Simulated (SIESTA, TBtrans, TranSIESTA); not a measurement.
# Green-function transport: B chain with a C atom bridging one bond, part 5 of 5

Aim: the current through B chain with a C atom bridging one bond as the bias grows, with the potential solved under bias. The current runs along the third cell vector; the first and last atoms are layers of the leads.

SIESTA 5.4.2, TranSIESTA 5.4.2 and TBtrans 5.4.2; LDA, numerical atomic orbitals (SZP), PseudoDojo norm-conserving files converted to PSML; Green functions with half-infinite leads (the session's first sound run).

So far, transmission at the Fermi level: step 4 (transmission at zero bias) 0.922; step 10 (bias 0.75 V) 0.932; step 11 (bias 1 V) 0.978; step 12 (bias 1.25 V) 1.01; step 14 (bias 1.5 V) 1.01.

### Step 17. Self-consistent junction, 0 V

This step: LDA, numerical atomic orbitals (SZP), PseudoDojo norm-conserving files converted to PSML; open system by non-equilibrium Green functions (TranSIESTA 5.4.2).

Changed here: maxiter 12.

DEV.fdf reads:

```
SystemLabel DEV
NumberOfAtoms 15
NumberOfSpecies 2
%block ChemicalSpeciesLabel
  1 5 B
  2 6 C
%endblock ChemicalSpeciesLabel
LatticeConstant 1.0 Ang
%block LatticeVectors
  9.000000 0.000000 0.000000
  0.000000 9.000000 0.000000
  0.000000 0.000000 21.900000
%endblock LatticeVectors
AtomicCoordinatesFormat Ang
%block AtomicCoordinatesAndAtomicSpecies
  4.500000 4.500000 0.775000 1
  4.500000 4.500000 2.325000 1
  4.500000 4.500000 3.875000 1
  4.500000 4.500000 5.425000 1
  4.500000 4.500000 6.975000 1
  4.500000 4.500000 8.525000 1
  4.500000 4.500000 10.075000 1
  5.553000 4.500000 10.950000 2
  4.500000 4.500000 11.825000 1
  4.500000 4.500000 13.375000 1
  4.500000 4.500000 14.925000 1
  4.500000 4.500000 16.475000 1
  4.500000 4.500000 18.025000 1
  4.500000 4.500000 19.575000 1
  4.500000 4.500000 21.125000 1
%endblock AtomicCoordinatesAndAtomicSpecies
XC.Functional LDA
XC.Authors PW92
PAO.BasisSize SZP
PAO.EnergyShift 0.01 Ry
PAO.SplitNorm 0.15
Mesh.Cutoff 250 Ry
ElectronicTemperature 300 K
Spin non-polarized
MaxSCFIterations 12
SCF.MustConverge true
SCF.DM.Tolerance 0.002
SCF.H.Tolerance 0.03 eV
TS.SCF.DM.Tolerance 0.0001
TS.SCF.H.Tolerance 2.205e-04 Ry
SCF.Mixer.Method Pulay
SCF.Mixer.Weight 0.1
SCF.Mixer.History 10
WriteMullikenPop 1
%block kgrid.MonkhorstPack
  1 0 0 0.0
  0 1 0 0.0
  0 0 7 0.0
%endblock kgrid.MonkhorstPack
%block TS.Elecs
  Left
  Right
%endblock TS.Elecs
%block TS.Elec.Left
  HS ELEC.TSHS
  chemical-potential Left
  semi-inf-direction -A3
  electrode-position 1
  bulk true
  Eta 0.0001 eV
  Out-of-core true
  tbt.Out-of-core false
%endblock TS.Elec.Left
%block TS.Elec.Right
  HS ELEC.TSHS
  chemical-potential Right
  semi-inf-direction +A3
  electrode-position end -1
  bulk true
  Eta 0.0001 eV
  Out-of-core true
  tbt.Out-of-core false
%endblock TS.Elec.Right
%block TS.ChemPots
  Left
  Right
%endblock TS.ChemPots
%block TS.ChemPot.Left
  mu V/2
  contour.eq
    begin
      C-Left
      T-Left
    end
%endblock TS.ChemPot.Left
%block TS.Contour.C-Left
  part circle
  from -30.0 eV + V/2 to -10 kT + V/2
  points 25
  method g-legendre
%endblock TS.Contour.C-Left
%block TS.Contour.T-Left
  part tail
  from prev to inf
  points 10
  method g-fermi
%endblock TS.Contour.T-Left
%block TS.ChemPot.Right
  mu -V/2
  contour.eq
    begin
      C-Right
      T-Right
    end
%endblock TS.ChemPot.Right
%block TS.Contour.C-Right
  part circle
  from -30.0 eV - V/2 to -10 kT - V/2
  points 25
  method g-legendre
%endblock TS.Contour.C-Right
%block TS.Contour.T-Right
  part tail
  from prev to inf
  points 10
  method g-fermi
%endblock TS.Contour.T-Right
TS.Elecs.Neglect.Principal true
TS.Contours.Eq.Pole 2.5 eV
%block TS.Contours.nEq
  neq
%endblock TS.Contours.nEq
%block TS.Contour.nEq.neq
  part line
  from -|V|/2 - 5 kT to |V|/2 + 5 kT
  delta 0.02 eV
  method mid-rule
%endblock TS.Contour.nEq.neq
SaveElectrostaticPotential true
DM.UseSaveDM true
SolutionMethod transiesta
TS.Voltage 0 eV
TS.SCF.dQ.Converge false
TS.Contours.nEq.Eta 0.005 eV
```

On the command line:

```sh
$ OMP_NUM_THREADS=1 mpirun -n 2 siesta DEV.fdf > main.v0.scf0.out
```

Output:

```text
[set-up: chosen lines alone; mixer, timer, moment and ruler lines and repeats of a warning are left out throughout]
                           *  WELCOME TO SIESTA  *
reinit: Reading from file DEV.fdf
reinit: System Label: DEV
# WARNING: This information might be incomplete!
siesta: System type = chain
initatomlists: Number of atoms, orbitals, and projectors:     15   135   120
redata: Spin configuration                          = none
redata: Mesh Cutoff                                 =   250.0000 Ry
redata: Max. number of SCF Iter                     =       12
Total number of electrons:    46.000000
siesta: k-grid: Number of k-points = 4
ts: Voltage                                         =    0.0000 Volts
ts: Electronic temperature                          =  300.000000 K
ts: Solution method                                 =    BTD
ts:           >> Electrodes <<
ts: >> Left
ts:   Semi-infinite direction for electrode         = negative wrt. E3
ts:   Chemical shift                                =    0.000000 eV
ts:   Electronic temperature                        =  300.000000 K
ts:   Bulk H, S in electrode region                 =    T
ts: >> Right
ts:   Semi-infinite direction for electrode         = positive wrt. E3
ts:   Chemical shift                                =    0.000000 eV
ts:   Electronic temperature                        =  300.000000 K
ts:   Bulk H, S in electrode region                 =    T
ts:            >> Residual contour <<
ts:    Number of poles                              =   16
ts:          >> Equilibrium contour <<
 Left principal cell is perfect!
 Right principal cell is perfect!
Attempting to read DM, EDM from TSDE file... Failed...
Attempting to read DM from file... Failed...
transiesta: Initialization run using siesta
InitMesh: MESH = 90 x 90 x 216 = 1749600
InitMesh: Mesh cutoff (required, used) =   250.000   268.857 Ry
[...]
iscf     Eharris(eV)        E_KS(eV)     FreeEng(eV)     dDmax    Ef(eV) dHmax(eV)
   scf:    1    -1246.972981    -1242.137267    -1242.137991  1.543522 -6.770155  4.036866
   scf:    2    -1242.574842    -1243.383126    -1243.386368  0.091838 -6.880048  4.766600
   scf:    3    -1244.191685    -1243.986092    -1243.990984  0.028064 -6.823392  1.853282
   scf:    4    -1244.473618    -1244.320774    -1244.331358  0.052167 -6.808123  1.310534
   scf:    5    -1244.540241    -1244.477540    -1244.484822  0.027092 -6.740984  0.496975
   scf:    6    -1244.503273    -1244.494488    -1244.503243  0.006217 -6.746154  0.262304
   scf:    7    -1244.517931    -1244.512203    -1244.521802  0.021508 -6.738525  0.104191
   scf:    8    -1244.518107    -1244.516610    -1244.525531  0.008649 -6.746309  0.147817
   scf:    9    -1244.517736    -1244.517474    -1244.526068  0.003785 -6.758238  0.067281
   scf:   10    -1244.517919    -1244.517774    -1244.526561  0.001421 -6.770853  0.042487
   scf:   11    -1244.514980    -1244.516909    -1244.526170  0.002842 -6.784631  0.102899
   scf:   12    -1244.517942    -1244.517724    -1244.526719  0.002208 -6.782182  0.027247
SCF_NOT_CONV: SCF did not converge in maximum number of steps (required).
[...]
Stopping Program from Node:    0
```

Elapsed: 8.4 s, on 2 MPI ranks of Arm Neoverse V1, shared host; peak memory 0.51 GiB.

The run stopped without converging, so none of its numbers is a property of the system.

The fault put into the input: too few SCF iterations (maxiter = 12).

The cap ended the cycle before it had settled; a higher cap mends it.

### Step 18. What came out

| Property | Result |
| --- | --- |
| conductance, first run | 0.923 G₀ |
| current at 1.5 V, first run | 79.0 μA |

What this shows: The junction conducts 0.923 G0 at zero bias and carries 79.0 μA at 1.5 V. The junction passes 46 % of what the lead's channels allow. At 1.5 V the self-consistent current is 0.70 times what the zero-bias transmission gives. The geometry stands as built, unrelaxed; at zero bias the first case bears forces up to 6.3 eV/Å on atoms away from the electrode layers. The leads are evenly spaced chains of single atoms, an idealisation: real ones can dimerise or buckle, and some carry moments. Of the session's 18 records, 3 are not shown: repeated electrode runs and relaxations, cycles of the same form as earlier ones, some side tests of settings, or summaries that rest on unsound runs.

[Logs are printed without paths, hosts, clocks, repeated set-up lines and the standing remarks that a program may print on its own settings, such as how far it seeks lower states.]

[Hosts, paths, dates, database ids (printed as entryN), source tags and the programs' standing remarks are cut or masked in the printed files.]

[The hand estimate by Mott's formula is printed only where it lies within 25 % of the full integral.]
